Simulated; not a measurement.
# Lattice and modes of Ga(1−x)Al(x)N (wurtzite start), part 2 of 2

Aim: how do volume, mixing energy and zone-centre response change with x in Ga(1−x)Al(x)N (wurtzite start)?

DFT LDA, scalar-relativistic, plane waves, PAW; PAW set soft_1.

So far, highest mode at the zone centre of this cell (no LO-TO term) (cm⁻¹): step 4 (modes of this member: x = 0) 699; step 7 (modes of this member: x = 1) 755. The relaxed cell has a = 3.119, c = 5.053 Å (conventional setting).

**9. Relaxation of a member: x = 0.5**

The relaxation for x = 0.5 is finished with tight tolerances.

The input, input.yaml:

```yaml
crystal:
  lattice:
    - [3.1190280344, 0.0, 0.0]
    - [0.0, 5.4021986725, -2.4081e-06]
    - [0.0, -2.2444e-06, 5.0526455695]
  atoms:
    - { symbol: "N", position: [0.0, 0.3333308822, 0.3712658794] }
    - { symbol: "N", position: [0.5, 0.8333308822, 0.3712658794] }
    - { symbol: "N", position: [0.5, 0.1666691182, 0.8852143426] }
    - { symbol: "N", position: [1.0, 0.6666691182, 0.8852143426] }
    - { symbol: Al, position: [0.0, 0.3333328084, -0.0013924877] }
    - { symbol: Al, position: [0.5, 0.8333328084, -0.0013924877] }
    - { symbol: Ga, position: [0.5, 0.1666671912, 0.5009122657] }
    - { symbol: Ga, position: [1.0, 0.6666671912, 0.5009122657] }
kpoints:
  mp_grid: { grid: [8, 5, 5] }
hamiltonian:
  xc: lda
  pseudopotentials: { kind: paw, paw: { folder: soft_1 }, xc_functional: pbe }
scf:
  occupations: { method: fixed }
output:
  forces: true
  stress: true
  eigenvalues: true
relax:
  adjacent_minimum: "off"
  f_tol: 0.001
  max_steps: 60
  cell: { stress_tol: 0.01 }
```

Started as:

```console
dft run input.yaml --threads 4 --pin off --max-ram 16384MiB --backend cpu --events-out ev --progress --plain --runs-dir out
```

Run time: 16 s. Hardware: 4 threads of Arm Neoverse V1, shared host; peak memory 0.46 GiB; 62 s of CPU time.

Little changed from the start: no atom moved by 0.005 Å and no cell edge by 0.1 %.

The largest force component left is 0.47 meV/Å.

**10. Zone-centre modes of the member: x = 0.5**

The zone-centre modes follow for x = 0.5, with the response to a field. This cell is a multiple of the primitive cell of the parent lattice, whose zone-edge modes fold onto its centre.

The input, input.yaml:

```yaml
crystal:
  lattice:
    - [3.1190210419, 0.0, 0.0]
    - [0.0, 5.402199264, -2.1817e-06]
    - [0.0, -2.0326e-06, 5.0527503485]
  atoms:
    - { symbol: "N", position: [0.0, 0.3333304922, 0.3712597041] }
    - { symbol: "N", position: [0.5, 0.8333304922, 0.3712597041] }
    - { symbol: "N", position: [0.5, 0.1666695331, 0.8852164212] }
    - { symbol: "N", position: [1.0, 0.6666695331, 0.8852164212] }
    - { symbol: Al, position: [0.0, 0.3333334553, -0.0013906873] }
    - { symbol: Al, position: [0.5, 0.8333334553, -0.0013906873] }
    - { symbol: Ga, position: [0.5, 0.1666665194, 0.500914562] }
    - { symbol: Ga, position: [1.0, 0.6666665194, 0.500914562] }
kpoints:
  mp_grid: { grid: [8, 5, 5] }
hamiltonian:
  xc: lda
  pseudopotentials: { kind: paw, paw: { folder: soft_1 }, xc_functional: pbe }
scf:
  occupations: { method: fixed }
output:
  eigenvalues: true
phonons:
  method: dfpt
  dielectric: true
  rigid_motions: translations
```

Run time: 2.9 min. Hardware: 4 threads; peak memory 1.5 GiB.

Without the LO-TO term. Patterns of degenerate modes are one choice out of their space. Modes at Γ, with each element's share of the kinetic energy:

| mode | frequency (cm⁻¹) | N % | Al % | Ga % |
| --- | --- | --- | --- | --- |
| 1 | 0.0 | 22 | 22 | 56 |
| 2 | 0.0 | 22 | 22 | 56 |
| 3 | 0.0 | 22 | 22 | 56 |
| 4 | 154.5 | 13 | 6 | 81 |
| 5 | 185.1 | 24 | 46 | 30 |
| 6 | 185.1 | 24 | 46 | 30 |
| 7 | 204.6 | 7 | 5 | 88 |
| 8 | 290.0 | 23 | 68 | 10 |
| 9 | 301.4 | 7 | 11 | 82 |
| 10 | 373.5 | 11 | 67 | 22 |
| 11 | 424.6 | 20 | 37 | 43 |
| 12 | 502.9 | 21 | 78 | 1 |
| 13 | 577.9 | 86 | 0 | 14 |
| 14 | 578.0 | 86 | 0 | 14 |
| 15 | 605.4 | 60 | 40 | 1 |
| 16 | 608.4 | 87 | 4 | 9 |
| 17 | 616.6 | 77 | 21 | 2 |
| 18 | 653.8 | 68 | 32 | 0 |
| 19 | 653.8 | 68 | 32 | 0 |
| 20 | 656.1 | 77 | 23 | 0 |
| 21 | 666.5 | 94 | 4 | 2 |
| 22 | 706.7 | 89 | 9 | 1 |
| 23 | 715.8 | 98 | 2 | 0 |
| 24 | 724.0 | 94 | 5 | 1 |

Levels of the cell without the LO-TO term. Infrared lines, with heights relative to the strongest:

| position (cm⁻¹) | lines merged | relative intensity |
| --- | --- | --- |
| 154 | 1 | 0.0 |
| 185 | 2 | 0.1 |
| 205 | 1 | 0.0 |
| 290 | 1 | 0.0 |
| 301 | 1 | 0.0 |
| 374 | 1 | 0.0 |
| 425 | 1 | 7.7 |
| 503 | 1 | 0.0 |
| 578 | 2 | 81 |
| 605 | 1 | 92 |
| 608 | 1 | 0.0 |
| 617 | 1 | 0.0 |
| 654 | 2 | 100 |
| 656 | 1 | 0.0 |
| 666 | 1 | 0.0 |
| 707 | 1 | 0.0 |
| 716 | 1 | 3.0 |
| 724 | 1 | 0.0 |

Without the field, and with the three translations set apart, the lowest mode of the cell is real, 155 cm⁻¹, and the highest lies at 724.0 cm⁻¹.

The log warns of the k mesh: “the force constants stand on the 8×5×5 k-mesh, whose period is 12.90 times the interband length at k = (0.0000, 0.0000, 0.0000), direct gap 3.090 eV, under 14: take them and everything formed from them as unconverged”. So the frequencies of this run count as unconverged too.

**11. The series together**

The members are set side by side, also those not shown above.

One ordering for each x; the mixing energy is counted from the straight line between the two end members. Cells along the composition range:

| x | space group | mixing energy (meV/atom) | volume (Å³/atom) | first cell vector (Å) | third cell vector (Å) | gap on mesh (eV) |
| --- | --- | --- | --- | --- | --- | --- |
| 0 | P6_3mc | 0 | 11.05 | 3.152 | 5.138 | 2.134 |
| 0.25 | Pm | 3.73 | 10.84 | 3.136 | 5.097 | 2.625 |
| 0.5 | P3m1 | 7.49 | 10.64 | 3.119 | 5.053 | 3.09 |
| 0.75 | Pm | 4.23 | 10.43 | 3.104 | 5.002 | 3.769 |
| 1 | P6_3mc | 0 | 10.21 | 3.089 | 4.943 | 4.416 |

Levels at the zone centre of the cell, translations apart; modes folded in from the zone edge are among them, so a column need not follow one mode; no LO-TO term but where the field is named. The axis is the Cartesian z axis of the cell. Zone-centre values along the composition range:

| x | lowest level (cm⁻¹) | highest level (cm⁻¹) | IR-weighted mean mode (cm⁻¹) | ε∞ along the axis | ε∞ across the axis, mean | ε0 along the axis | ε0 across the axis, mean | largest Born charge in size, a third of the trace (e) | top mode with the field, highest of q along x, y and z (cm⁻¹) |
| --- | --- | --- | --- | --- | --- | --- | --- | --- | --- |
| 0 | 136.8 | 698.6 | 552.5 | 5.793 | 5.619 | 10.67 | 9.683 | 2.631 | 735.6 |
| 0.25 | 140.4 | 715 | 585 | 5.433 | 5.277 | 10.25 | 9.24 | 2.658 | 792.9 |
| 0.5 | 154.5 | 724 | 610.7 | 5.132 | 4.968 | 9.936 | 8.822 | 2.645 | 828.6 |
| 0.75 | 174.8 | 742 | 637.2 | 4.864 | 4.681 | 9.679 | 8.419 | 2.626 | 876.9 |
| 1 | 224.3 | 755 | 658 | 4.621 | 4.398 | 9.51 | 8.011 | 2.578 | 916.3 |

**12. What came out**

```
members                              : 5
highest level (no LO-TO term), x = 0 : 698.6 cm⁻¹
highest level (no LO-TO term), x = 1 : 755.0 cm⁻¹
```

In words: The volume departs from the straight line between the end members by at most +0.12 %, at x = 0.5. The mixing energy is largest in size at x = 0.5, +7.5 meV/atom, so these ordered cells lie above the separated end members at zero temperature. The gap on the mesh runs between 2.13 and 4.42 eV, at a semilocal level and read in the zone of the supercell. A cell of 8 atoms repeats one ordering, while a real alloy is disordered, so its lines broaden and gaps and mixing energies differ. With the field response the log warns that the k mesh is coarse for the force constants too, so the frequencies are to be taken as unconverged. These are harmonic frequencies at zero temperature: anharmonic shifts, linewidths and thermal expansion are left out. The PAW files were made for PBE; the program adapts parts of them to the functional of the run, but their partial waves stay those of PBE, an approximation that was not tested in this session.

[Logs are printed without paths, hosts, clocks, repeated set-up lines and the standing remarks that a program may print on its own settings, such as how far it seeks lower states.]

[Hosts, paths, dates, database ids (printed as entryN), source tags and the programs' standing remarks are cut or masked in the printed files.]
